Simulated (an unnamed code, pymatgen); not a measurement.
**From a powder pattern to the unit cell**

The list is the powder pattern of one crystalline phase, taken with Mo Kα1 X-rays, λ = 0.7093 Å. Its formula is BaAgS2. Its calculated density is 4.53 g/cm³.

Simulated with pymatgen: kinematic powder X-ray diffraction, neutral independent atoms without anomalous dispersion, Lorentz-polarisation factor of an unpolarised beam without monochromator; isotropic B of 0.34 Å² (Ba), 0.41 Å² (Ag) and 0.54 Å² (S). Listed are the 25 strongest lines between 1° and 25°.

2θ in degrees (relative intensity): 7.901 (10), 9.405 (24), 10.945 (55), 11.369 (50), 11.864 (3.6), 12.465 (100), 13.513 (10), 13.668 (11), 14.417 (5.1), 15.806 (6.6), 15.841 (24), 16.366 (38), 16.649 (30), 17.844 (9.0), 18.449 (27), 18.568 (30), 18.908 (6.8), 19.730 (24), 19.837 (6.0), 21.283 (5.8), 21.724 (19), 22.853 (17), 23.428 (22), 24.408 (14), 24.758 (22)

Find the lattice, the cell and the symmetry.

A cell with orthorhombic axes accounts for every line: 1/d² = h²/a² + k²/b² + l²/c². Least squares over the listed lines gives 1/a² = 0.051079, 1/b² = 0.002359 and 1/c² = 0.040267 Å⁻².

```
2θ (°)  1/d² obs  hkl  1/d² calc
 7.901   0.03774  040    0.03774
 9.405   0.05344  110    0.05344
10.945   0.07231  130    0.07231
11.369   0.07800  041    0.07801
11.864   0.08492  060    0.08492
12.465   0.09371  111    0.09371
13.513   0.11005  150    0.11005
13.668   0.11258  131    0.11258
14.417   0.12518  061    0.12519
15.806   0.15031  151    0.15032
15.841   0.15097  080    0.15097
16.366   0.16107  002    0.16107
16.649   0.16665  170    0.16666
17.844   0.19123  081    0.19123
18.449   0.20431  200    0.20432
18.568   0.20693  171    0.20693
18.908   0.21451  112    0.21451
19.730   0.23337  132    0.23338
```

(The table shows the first 18 lines; the rest index alike.) Cell: a = 4.4247 Å, b = 20.5898 Å, c = 4.9834 Å; volume 454.0 Å³. The axes may be named in another order, which changes the symbols below.

All indices obey h+k=2n, so the lattice is C-centred (C). Further conditions: h0l: l=2n (conditions on zones mark glide planes, those on rows screw axes). Absences alone leave Cmc2_1, C2cm and Cmcm; intensities must choose among them.

Z = ρV/(1.6605 M) = 4.53 × 454.0/(1.6605 × 309.33) = 4.00, so Z = 4.

The structure behind the pattern is BaAgS₂ in Cmcm (no. 63):

```
site  atom    x       y    z
  4c    Ba  1/2  0.8336  3/4
  4c    Ag  1/2  0.5630  3/4
  4c     S    0  0.9451  3/4
  4c     S  1/2  0.6814  3/4
```

A made-up structure: cell and coordinates come from a PBE relaxation of a made-up starting structure.

Run times and hardware (BaAgS2), all on 4 threads of Arm Neoverse V2, shared host:

| program | run | level | atoms | k-mesh | cutoff | wall time |
| --- | --- | --- | --- | --- | --- | --- |
| pymatgen | X-ray powder pattern | – | – | – | – | 1.2 s |
| unnamed code | cell relaxation | PBE | 8 | 6×6×6 | 420 eV | 45 s |

[Logs are printed without paths, hosts, clocks, repeated set-up lines and the standing remarks that a program may print on its own settings, such as how far it seeks lower states.]

[A formula made up here can match a known compound.]
